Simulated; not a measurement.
**BaCaTaInO6: complex band structure**

Aim: relax a made-up compound, BaCaTaInO6, and see how good a tunnel barrier it would be. It is built by putting Ca for part of the Ba in the Ba2TaInO6 structure of space group Fm-3m, with the volume rescaled by atomic radii. The parent structure comes from the Materials Project.

Main program and level: unnamed code; r2SCAN DFT, plane waves, PAW files, in the first sound run; inputs show where later runs differ.

The structure was built from a prototype and need not be the compound's stable phase.

## Step 1: Starting point

It takes space group F-43m (No. 216, cubic). The conventional cell has a = 8.192 Å, b = 8.192 Å, c = 8.192 Å, α = 90.00°, β = 90.00°, γ = 90.00°. Ca has 12 O at 2.90 Å nearest. Nearest to Ba lie 12 O at 2.90 Å. Nearest to Ta lie 6 O at 1.96 Å. Nearest to In lie 6 O at 2.14 Å. O has 1 Ta at 1.96 Å and 1 In at 2.14 Å and 2 Ca at 2.90 Å and 2 Ba at 2.90 Å nearest. It derives from Ba2TaInO6. Ca for part of the Ba in the Ba2TaInO6 structure of space group Fm-3m. Farther neighbours and most contacts between anions are not listed.

## Step 2: Relaxing the new crystal

The substituted atoms don't fit the parent's cell, so cell and atoms relax together. A small smearing keeps the run stable in case the gap closes on the way.

The input, input.yaml:

```yaml
crystal:
  lattice:
    - [0.0, 4.095758273, 4.095758273]
    - [4.095758273, 0.0, 4.095758273]
    - [4.095758273, 4.095758273, 0.0]
  atoms:
    - { symbol: Ca, position: [0.75, 0.75, 0.75] }
    - { symbol: Ba, position: [0.25, 0.25, 0.25] }
    - { symbol: Ta, position: [0.5, 0.5, 0.5] }
    - { symbol: In, position: [0.0, 0.0, 0.0] }
    - { symbol: O, position: [0.73918, 0.73918, 0.26082] }
    - { symbol: O, position: [0.26082, 0.73918, 0.26082] }
    - { symbol: O, position: [0.73918, 0.26082, 0.26082] }
    - { symbol: O, position: [0.26082, 0.26082, 0.73918] }
    - { symbol: O, position: [0.73918, 0.26082, 0.73918] }
    - { symbol: O, position: [0.26082, 0.73918, 0.73918] }
kpoints:
  mp_grid: { grid: [6, 6, 6] }
scf:
  occupations: { method: gaussian, width: 0.03 }
hamiltonian:
  xc: r2scan
output:
  forces: true
  stress: true
relax:
  f_tol: 0.02
  max_steps: 60
  cell: {}
```

Started as:

```sh
> dft run input.yaml --threads 2 --pin off --max-ram 4096MiB --backend cpu --events-out ev --progress --plain --runs-dir out
```

Numbers of over 12 decimals in the logs are rounded to 6 here.

The log of the run:

```text
Engine: dft, x86_64-unknown-linux-gnu
Pseudopotentials: kind: paw
Pseudopotential: Ca, paw, valence charge 10, recommended cutoff 500 eV (meta_gga), Ca.paw
Pseudopotential: Ba, paw, valence charge 10, recommended cutoff 500 eV (meta_gga), Ba.paw
Pseudopotential: Ta, paw, valence charge 13, recommended cutoff 500 eV (meta_gga), Ta.paw
Pseudopotential: In, paw, valence charge 13, recommended cutoff 500 eV (meta_gga), In.paw
Pseudopotential: O, paw, valence charge 6, recommended cutoff 500 eV (meta_gga), O.paw
Functional definition: r2SCAN
  parameter k0 = 0.174
  parameter k1 = 0.065
  parameter a1 = 4.9479
  exchange = r2scan_x(k0 = k0, k1 = k1, a1 = a1)
  correlation = r2scan_c
Crystal: 10 atoms, lattice volume = 137.415 Å³
Basis set: ecut = 500 eV, 3479 PW (Γ), exchange–correlation on 180×180×180 points (64 copies of the dense FFT grid, shifted against one another)
Bands: 51, of which v1, the nominal top of the filled ones, is band 41 counted from 1 (40 counted from 0)
Symmetry: 24 space group operations
Space group: F-43m (ITA 216), of the structure as read, at distance tolerance 5.2e-5 Å
k-points: 16 of 216 (time reversal used)
Non-local potential: Ca, projectors of the file, l = 0: 3, l = 1: 2, l = 2: 2
Non-local potential: Ba, projectors of the file, l = 0: 3, l = 1: 2, l = 2: 2, l = 3: 2
Non-local potential: Ta, projectors of the file, l = 0: 3, l = 1: 2, l = 2: 2, l = 3: 1
Non-local potential: In, projectors of the file, l = 0: 2, l = 1: 2, l = 2: 2, l = 3: 2
Non-local potential: O, projectors of the file, l = 0: 2, l = 1: 2, l = 2: 1
PAW form: soft (Blöchl's): semilocal exchange-correlation on the pseudo side does not see the compensation charge
PAW frozen core: Ca, regenerated for the run's functional (the file was generated under x = pbe(κ = 0.804, μ = 0.219515), c = pbe(β = 0.066725))
PAW frozen core: Ba, regenerated for the run's functional (the file was generated under x = pbe(κ = 0.804, μ = 0.219515), c = pbe(β = 0.066725))
PAW frozen core: Ta, regenerated for the run's functional (the file was generated under x = pbe(κ = 0.804, μ = 0.219515), c = pbe(β = 0.066725))
PAW frozen core: In, regenerated for the run's functional (the file was generated under x = pbe(κ = 0.804, μ = 0.219515), c = pbe(β = 0.066725))
PAW frozen core: O, regenerated for the run's functional (the file was generated under x = pbe(κ = 0.804, μ = 0.219515), c = pbe(β = 0.066725))
PAW one-centre angular grid: Ca, 302 points (default); XC on 160 Gauss nodes
PAW one-centre angular grid: Ba, 302 points (default); XC on 160 Gauss nodes
PAW one-centre angular grid: Ta, 590 points (default); XC on 160 Gauss nodes
PAW one-centre angular grid: In, 590 points (default); XC on 289 of its mesh's 2783 points in the sphere
PAW one-centre angular grid: O, 302 points (default); XC on 160 Gauss nodes
Initial density: superposition of atomic densities (neutral atoms: chi_scale 0, normalization atom), corrected by the library's trained network
Initial wavefunctions: pseudopotential atomic-orbital guess
Functional: x = r2scan, c = r2scan; τ floored in thin density (d = 2e-4 eV/Å³)
SCF iter   1: F=—  HF=-26766.739690 eV  |F-HF|=—  |Δ(HF+E_count)|=         —  Δρ=9.65e-3  dr2=1.34e-1  dr2_τ=4.40e-1  ethr=1.77e-3  ⟨swp⟩=11.4  Hψ=4182  notcnv=0  defer=1
preconditioner: auto → Resta (q_TF=auto, 2.503 Å⁻¹)  ε∞=4.0  [insulator: Δε(μ)=4.966 eV  Ē_g=15.402 eV  σ=0.030 eV  W_gap=1.00  n_scr=26 (ndim 8)  ℏωp=26.9 eV  f_vac=0.002  D(μ)=0.00/eV (n_scr^D=0)  ε∞_Penn≈4.0]
SCF iter   2: F=—  HF=-26766.959783 eV  |F-HF|=—  |Δ(HF+E_count)|=   2.20e-1  Δρ=5.07e-3  dr2=2.27e-2  dr2_τ=3.98e-3  ethr=1.64e-4  ⟨swp⟩=3.0  Hψ=1738  notcnv=0  defer=16
SCF iter   3: F=—  HF=-26766.956714 eV  |F-HF|=—  |Δ(HF+E_count)|=   3.07e-3  Δρ=1.51e-3  dr2=2.05e-3  dr2_τ=2.65e-4  ethr=2.77e-5  ⟨swp⟩=2.5  Hψ=1518  notcnv=0
automatic band count: iteration 3 solves 50 bands in place of 51: the levels show a gap, and the empty bands left out lie too high to hold charge; the band table lists the bands solved (type scf.n_extra_bands for more)
SCF iter   4: F=—  HF=-26766.956637 eV  |F-HF|=—  |Δ(HF+E_count)|=   7.75e-5  Δρ=2.85e-4  dr2=6.76e-5  dr2_τ=1.44e-5  ethr=2.50e-6  ⟨swp⟩=2.8  Hψ=1447  notcnv=0
SCF iter   5: F=—  HF=-26766.956796 eV  |F-HF|=—  |Δ(HF+E_count)|=   1.59e-4  Δρ=5.30e-5  dr2=4.00e-6  dr2_τ=3.72e-7  ethr=8.24e-8  ⟨swp⟩=2.1  Hψ=1291  notcnv=0
SCF iter   6: F=—  HF=-26766.956797 eV  |F-HF|=—  |Δ(HF+E_count)|=   1.12e-6  Δρ=2.63e-5  dr2=9.76e-7  dr2_τ=7.75e-8  ethr=4.87e-9  ⟨swp⟩=2.0  Hψ=1440  notcnv=0
SCF iter   7: F=-26766.956796 eV  HF=-26766.956796 eV  |F-HF|=9.44e-9  |Δ(HF+E_count)|=   2.01e-7  Δρ=4.76e-6  dr2=3.70e-8  dr2_τ=2.93e-9  ethr=1.22e-10  ⟨swp⟩=3.2  Hψ=3250  notcnv=0
SCF 1 converged in 7 iterations: F = -26766.956796 eV  dr2 = 3.70e-8
  greatest PAW one-centre occupation: 0.998 electrons in one spin orbital (limit 2), on the Ta atom at site 2 (counted from 0), in its partial waves of l = 0
relax step   1: F+E_penalty+E_count = -26766.95679648 eV  Δ(F+E_penalty+E_count) = +0.000e0 eV  max|allowed force component| = 6.089e-1 eV/Å  Δτ_max = 0.0000 Å  P = +1.614 GPa  Ω = 137.415 Å³  (7 SCF iters, dr2 threshold 1.00e-7 eV, accepted)
Crystal: 10 atoms, lattice volume = 138.227 Å³
Initial density: handed on by an earlier stage of this run
Initial wavefunctions: those handed on with the density
iter 1 solved again at ethr=7.18e-6 eV; its pass at ethr=3.10e-3 eV (dr2=5.89e-3 eV) is discarded
SCF iter   1: F=—  HF=-26766.976676 eV  |F-HF|=—  |Δ(HF+E_count)|=         —  Δρ=1.63e-3  dr2=6.26e-3  dr2_τ=6.81e-2  ethr=7.18e-6  ⟨swp⟩=2.3  Hψ=3369  notcnv=0
automatic band count: iteration 1 solves 50 bands in place of 51: the levels show a gap, and the empty bands left out lie too high to hold charge; the band table lists the bands solved (type scf.n_extra_bands for more)
preconditioner: auto → Resta (q_TF=auto, 2.501 Å⁻¹)  ε∞=4.2  [insulator: Δε(μ)=4.798 eV  Ē_g=14.963 eV  σ=0.030 eV  W_gap=1.00  n_scr=26 (ndim 8)  ℏωp=26.8 eV  f_vac=0.004  D(μ)=0.00/eV (n_scr^D=0)  ε∞_Penn≈4.2]
SCF iter   2: F=—  HF=-26766.981499 eV  |F-HF|=—  |Δ(HF+E_count)|=   4.82e-3  Δρ=7.71e-4  dr2=6.06e-4  dr2_τ=1.17e-4  ethr=7.18e-6  ⟨swp⟩=2.2  Hψ=1459  notcnv=0
SCF iter   3: F=—  HF=-26766.981612 eV  |F-HF|=—  |Δ(HF+E_count)|=   1.13e-4  Δρ=3.15e-4  dr2=7.62e-5  dr2_τ=2.48e-5  ethr=7.39e-7  ⟨swp⟩=2.0  Hψ=1312  notcnv=0
SCF iter   4: F=—  HF=-26766.981611 eV  |F-HF|=—  |Δ(HF+E_count)|=   3.84e-7  Δρ=1.06e-4  dr2=6.63e-6  dr2_τ=1.34e-6  ethr=9.29e-8  ⟨swp⟩=2.0  Hψ=1070  notcnv=0
SCF iter   5: F=-26766.981615 eV  HF=-26766.981615 eV  |F-HF|=1.17e-7  |Δ(HF+E_count)|=   3.47e-6  Δρ=2.28e-5  dr2=5.13e-7  dr2_τ=5.10e-8  ethr=1.22e-9  ⟨swp⟩=4.8  Hψ=2857  notcnv=0
SCF 2 converged in 5 iterations: F = -26766.981615 eV  dr2 = 5.13e-7
relax step   2: F+E_penalty+E_count = -26766.98161482 eV  Δ(F+E_penalty+E_count) = -2.482e-2 eV  max|allowed force component| = 1.232e-1 eV/Å  Δτ_max = 0.0154 Å  P = -0.363 GPa  Ω = 138.227 Å³  energy of the carried Pulay correction = -3.204e-4 eV  (5 SCF iters, dr2 threshold 1.00e-6 eV, accepted)
Crystal: 10 atoms, lattice volume = 138.059 Å³
iter 1 solved again at ethr=2.10e-7 eV; its pass at ethr=3.10e-3 eV (dr2=1.72e-4 eV) is discarded
SCF iter   1: F=—  HF=-26766.982711 eV  |F-HF|=—  |Δ(HF+E_count)|=         —  Δρ=2.78e-4  dr2=1.81e-4  dr2_τ=1.90e-3  ethr=2.10e-7  ⟨swp⟩=2.1  Hψ=3224  notcnv=0
automatic band count: iteration 1 solves 49 bands in place of 51: the levels show a gap, and the empty bands left out lie too high to hold charge; the band table lists the bands solved (type scf.n_extra_bands for more)
preconditioner: auto → Resta (q_TF=auto, 2.501 Å⁻¹)  ε∞=4.3  [insulator: Δε(μ)=4.796 eV  Ē_g=14.871 eV  σ=0.030 eV  W_gap=1.00  n_scr=26 (ndim 8)  ℏωp=26.8 eV  f_vac=0.004  D(μ)=0.00/eV (n_scr^D=0)  ε∞_Penn≈4.3]
SCF iter   2: F=—  HF=-26766.982841 eV  |F-HF|=—  |Δ(HF+E_count)|=   1.30e-4  Δρ=1.29e-4  dr2=1.68e-5  dr2_τ=3.19e-6  ethr=2.10e-7  ⟨swp⟩=2.0  Hψ=1283  notcnv=0
SCF iter   3: F=—  HF=-26766.982840 eV  |F-HF|=—  |Δ(HF+E_count)|=   5.38e-7  Δρ=4.89e-5  dr2=1.84e-6  dr2_τ=6.17e-7  ethr=2.05e-8  ⟨swp⟩=2.1  Hψ=1295  notcnv=0
SCF iter   4: F=-26766.982840 eV  HF=-26766.982840 eV  |F-HF|=5.36e-8  |Δ(HF+E_count)|=   2.27e-8  Δρ=1.66e-5  dr2=1.45e-7  dr2_τ=3.54e-8  ethr=1.16e-9  ⟨swp⟩=4.9  Hψ=2915  notcnv=0
SCF 3 converged in 4 iterations: F = -26766.982840 eV  dr2 = 1.45e-7
relax step   3: F+E_penalty+E_count = -26766.98284011 eV  Δ(F+E_penalty+E_count) = -1.225e-3 eV  max|allowed force component| = 2.973e-3 eV/Å  Δτ_max = 0.0025 Å  P = -0.010 GPa  Ω = 138.059 Å³  energy of the carried Pulay correction = -2.542e-4 eV  (4 SCF iters, dr2 threshold 9.48e-7 eV, accepted)
Initial wavefunctions: pseudopotential atomic-orbital guess (no wavefunctions were taken with the density)
iter 1 solved again at ethr=1.15e-6 eV; its pass at ethr=3.10e-3 eV (dr2=9.42e-4 eV) is discarded
SCF iter   1: F=—  HF=-26766.982934 eV  |F-HF|=—  |Δ(HF+E_count)|=         —  Δρ=2.04e-5  dr2=1.67e-7  dr2_τ=6.66e-8  ethr=1.15e-6  ⟨swp⟩=3.0  Hψ=6147  notcnv=0
eigensolver tolerance schedule: the retry pair's looser diagonalisation over-reported the residual by 5648.84 of it (diagonalisation noise at an unbounded share of the residual, at the tolerance the schedule requests for it); recorded, not acted on — ethr = c·dr2/N_el stays at c = 1.0e-1
preconditioner: auto → Resta (q_TF=auto, 2.501 Å⁻¹)  ε∞=4.1  [insulator: Δε(μ)=4.800 eV  Ē_g=15.161 eV  σ=0.030 eV  W_gap=1.00  n_scr=26 (ndim 8)  ℏωp=26.8 eV  f_vac=0.004  D(μ)=0.00/eV (n_scr^D=0)  ε∞_Penn≈4.1]
SCF iter   2: F=—  HF=-26766.983060 eV  |F-HF|=—  |Δ(HF+E_count)|=   1.26e-4  Δρ=1.14e-5  dr2=5.37e-8  dr2_τ=1.02e-8  ethr=2.03e-10  ⟨swp⟩=3.1  Hψ=1870  notcnv=0
SCF iter   3: F=—  HF=-26766.983060 eV  |F-HF|=—  |Δ(HF+E_count)|=   3.34e-8  Δρ=1.38e-6  dr2=1.59e-9  dr2_τ=7.35e-10  ethr=6.55e-11  ⟨swp⟩=2.0  Hψ=1298  notcnv=0
SCF iter   4: F=—  HF=-26766.983060 eV  |F-HF|=—  |Δ(HF+E_count)|=  1.71e-10  Δρ=6.56e-7  dr2=3.10e-10  dr2_τ=5.56e-11  ethr=1.94e-12  ⟨swp⟩=2.4  Hψ=1433  notcnv=0
SCF iter   5: F=—  HF=-26766.983060 eV  |F-HF|=—  |Δ(HF+E_count)|=  9.82e-11  Δρ=3.13e-7  dr2=1.24e-10  dr2_τ=2.06e-11  ethr=1.00e-12  ⟨swp⟩=5.0  Hψ=3236  notcnv=0
SCF iter   6: F=-26766.983060 eV  HF=-26766.983060 eV  |F-HF|=3.64e-12  |Δ(HF+E_count)|=  2.55e-11  Δρ=6.19e-8  dr2=4.48e-12  dr2_τ=8.80e-13  ethr=1.00e-12  ⟨swp⟩=4.9  Hψ=2784  notcnv=0
SCF 4 converged in 6 iterations: F = -26766.983060 eV  dr2 = 4.48e-12
relax step   4: F+E_penalty+E_count = -26766.98305966 eV  Δ(F+E_penalty+E_count) = -2.195e-4 eV  max|allowed force component| = 2.983e-3 eV/Å  Δτ_max = 0.0000 Å  P = -0.011 GPa  Ω = 138.059 Å³  stress off target by 1.09e-2 GPa  SCF on the basis re-selected at this cell (its energy is not comparable with the rows above)  (6 SCF iters)
basis re-selected at this cell: Δ(F+E_penalty+E_count) = -2.195e-4 eV, ΔP = -0.001 GPa vs the last step (what re-selecting the basis moved, of the pressure what is left beyond the Pulay correction that the steps carried, after the strain that the cell walked since its last selection, with what the two solves' SCF thresholds leave and, on support functions, any second-order correction that the steps lacked; it is no m [...]
SCF converged after 6 iterations
Free energy (F): -26766.983060 eV
Harris-Foulkes:  -26766.983060 eV  (|F-HF|=3.64e-12)
Internal energy: -26766.983060 eV  (E = F + TS)
E sigma→0 (E₀):  -26766.983060 eV
Fermi energy:    11.411048 eV
--- Per-component energies (eV) ---
  E_band       = -341.528237
  E_kinetic    = 2118.341822
  E_local      = -4814.143455  (includes V_loc(G=0)·N_el)
  E_nonlocal   = 790.464152
  E_hartree    = 1777.995186
  E_xc         = -1141.976525
  E_vxc        = -1307.147576  (∫ρ·V_xc dr)
  E_paw        = -19690.650295  (= ΣΔE_a)
  E_vpaw       = -763.130685  (= ΣTr[D̂ρ^β])
  E_aug_tail   = 0.006409  (compensation charges beyond the density's cutoff)
  E_vtau       = 78.090680  (kinetic-family band-sum trace: ∫τ·v_τ [+ j·A + Jᵃ·Aᵃ] dr)
  E_ewald      = -5806.887724
  E_core_change = -0.132629  (= ΣΔE_core)
  E_smearing   = -0.000000  (= −TS)
  E_closure    = -0.000000  (closes the sum)
  Σ components = -26766.983060   (vs F -26766.983060, Δ=0.00e0)
--- Forces (eV/Å), atoms counted from 1 ---
  atom   1  Ca     0.00000000     0.00000000     0.00000000
  atom   2  Ba    -0.00000000    -0.00000000    -0.00000000
  atom   3  Ta     0.00000000     0.00000000     0.00000000
  atom   4  In    -0.00000000    -0.00000000    -0.00000000
  atom   5  O      0.00000000     0.00000000    -0.00298289
  atom   6  O     -0.00000000     0.00298289     0.00000000
  atom   7  O      0.00298289    -0.00000000     0.00000000
  atom   8  O     -0.00000000     0.00000000     0.00298289
  atom   9  O      0.00000000    -0.00298289    -0.00000000
  atom  10  O     -0.00298289     0.00000000     0.00000000
  max |Σ_I F_I| component: 3.41e-17 eV/Å
--- Stress (GPa, compression-positive) ---
       -0.010910      -0.000000      -0.000000
       -0.000000      -0.010910       0.000000
       -0.000000       0.000000      -0.010910
  P = ⅓ Tr σ = -0.0109 GPa (-0.109 kbar)
--- Relaxed structure (3 steps of the walk, 3 accepted, 1 SCFs on fresh bases) ---
  F+E_penalty+E_count = -26766.98305966 eV   max|allowed force component| = 2.983e-3 eV/Å   (the final SCF, on the basis selected at the relaxed cell)
  cell:  # Å, volume = 138.0591 Å³
    - [0, 4.102152, 4.102152]
    - [4.102152, 0, 4.102152]
    - [4.102152, 4.102152, 0]
  atoms:
    - { symbol: Ca, position: [0.750000, 0.750000, 0.750000] }
    - { symbol: Ba, position: [0.25, 0.25, 0.25] }
    - { symbol: Ta, position: [0.5, 0.5, 0.5] }
    - { symbol: In, position: [0, 0, 0] }
    - { symbol: O, position: [0.740744, 0.740744, 0.259256] }
    - { symbol: O, position: [0.259256, 0.740744, 0.259256] }
    - { symbol: O, position: [0.740744, 0.259256, 0.259256] }
    - { symbol: O, position: [0.259256, 0.259256, 0.740744] }
    - { symbol: O, position: [0.740744, 0.259256, 0.740744] }
    - { symbol: O, position: [0.259256, 0.740744, 0.740744] }
```

The job ended after 15 s (2 threads of AMD EPYC 9R45, shared host; peak memory 0.9 GiB; 28 s of CPU time).

The steps of the relaxation:

| step | energy less that of the first step (eV) | largest force component (eV/Å) | pressure (GPa) | volume (Å³) |
| --- | --- | --- | --- | --- |
| 1 | 0.0000 | 0.6089 | 1.61 | 137.41 |
| 2 | -0.0248 | 0.1232 | -0.36 | 138.23 |
| 3 | -0.0260 | 0.0030 | -0.01 | 138.06 |
| 4* | -0.0263 | 0.0030 | -0.01 | 138.06 |

Relaxation steps marked * repeat the geometry before them on a plane-wave basis chosen anew for their cell, so energy and pressure can jump there.

The run keeps the 24 symmetry operations that it works with, so distortions that break them were not tested.

| conventional cell, symmetrised | before | after | change |
| --- | --- | --- | --- |
| a (Å) | 8.192 | 8.204 | +0.2 % |
| b (Å) | 8.192 | 8.204 | +0.2 % |
| c (Å) | 8.192 | 8.204 | +0.2 % |
| volume (Å³/atom) | 13.74 | 13.81 | +0.5 % |

The atoms that moved most (Å, as changes of fractional coordinates times the final cell):

| atom | dx | dy | dz | length |
| --- | --- | --- | --- | --- |
| O8 | 0.000 | 0.000 | -0.013 | 0.013 |
| O6 | 0.000 | -0.013 | 0.000 | 0.013 |
| O7 | -0.013 | 0.000 | 0.000 | 0.013 |
| O5 | 0.000 | 0.000 | 0.013 | 0.013 |
| O10 | 0.013 | 0.000 | 0.000 | 0.013 |
| O9 | 0.000 | 0.013 | 0.000 | 0.013 |

This step gave:

| Property | Result |
| --- | --- |
| free energy | -26766.9831 eV |
| Fermi energy | 11.41 eV |
| pressure | -0.01091 GPa |

The largest force component on a free atom ends at 0.0030 eV/Å.

(Continued in part 2 of 3.)

[Logs are printed without paths, hosts, clocks, repeated set-up lines and the standing remarks that a program may print on its own settings, such as how far it seeks lower states.]

[Hosts, paths, dates, database ids (printed as entryN), source tags and the programs' standing remarks are cut or masked in the printed files.]
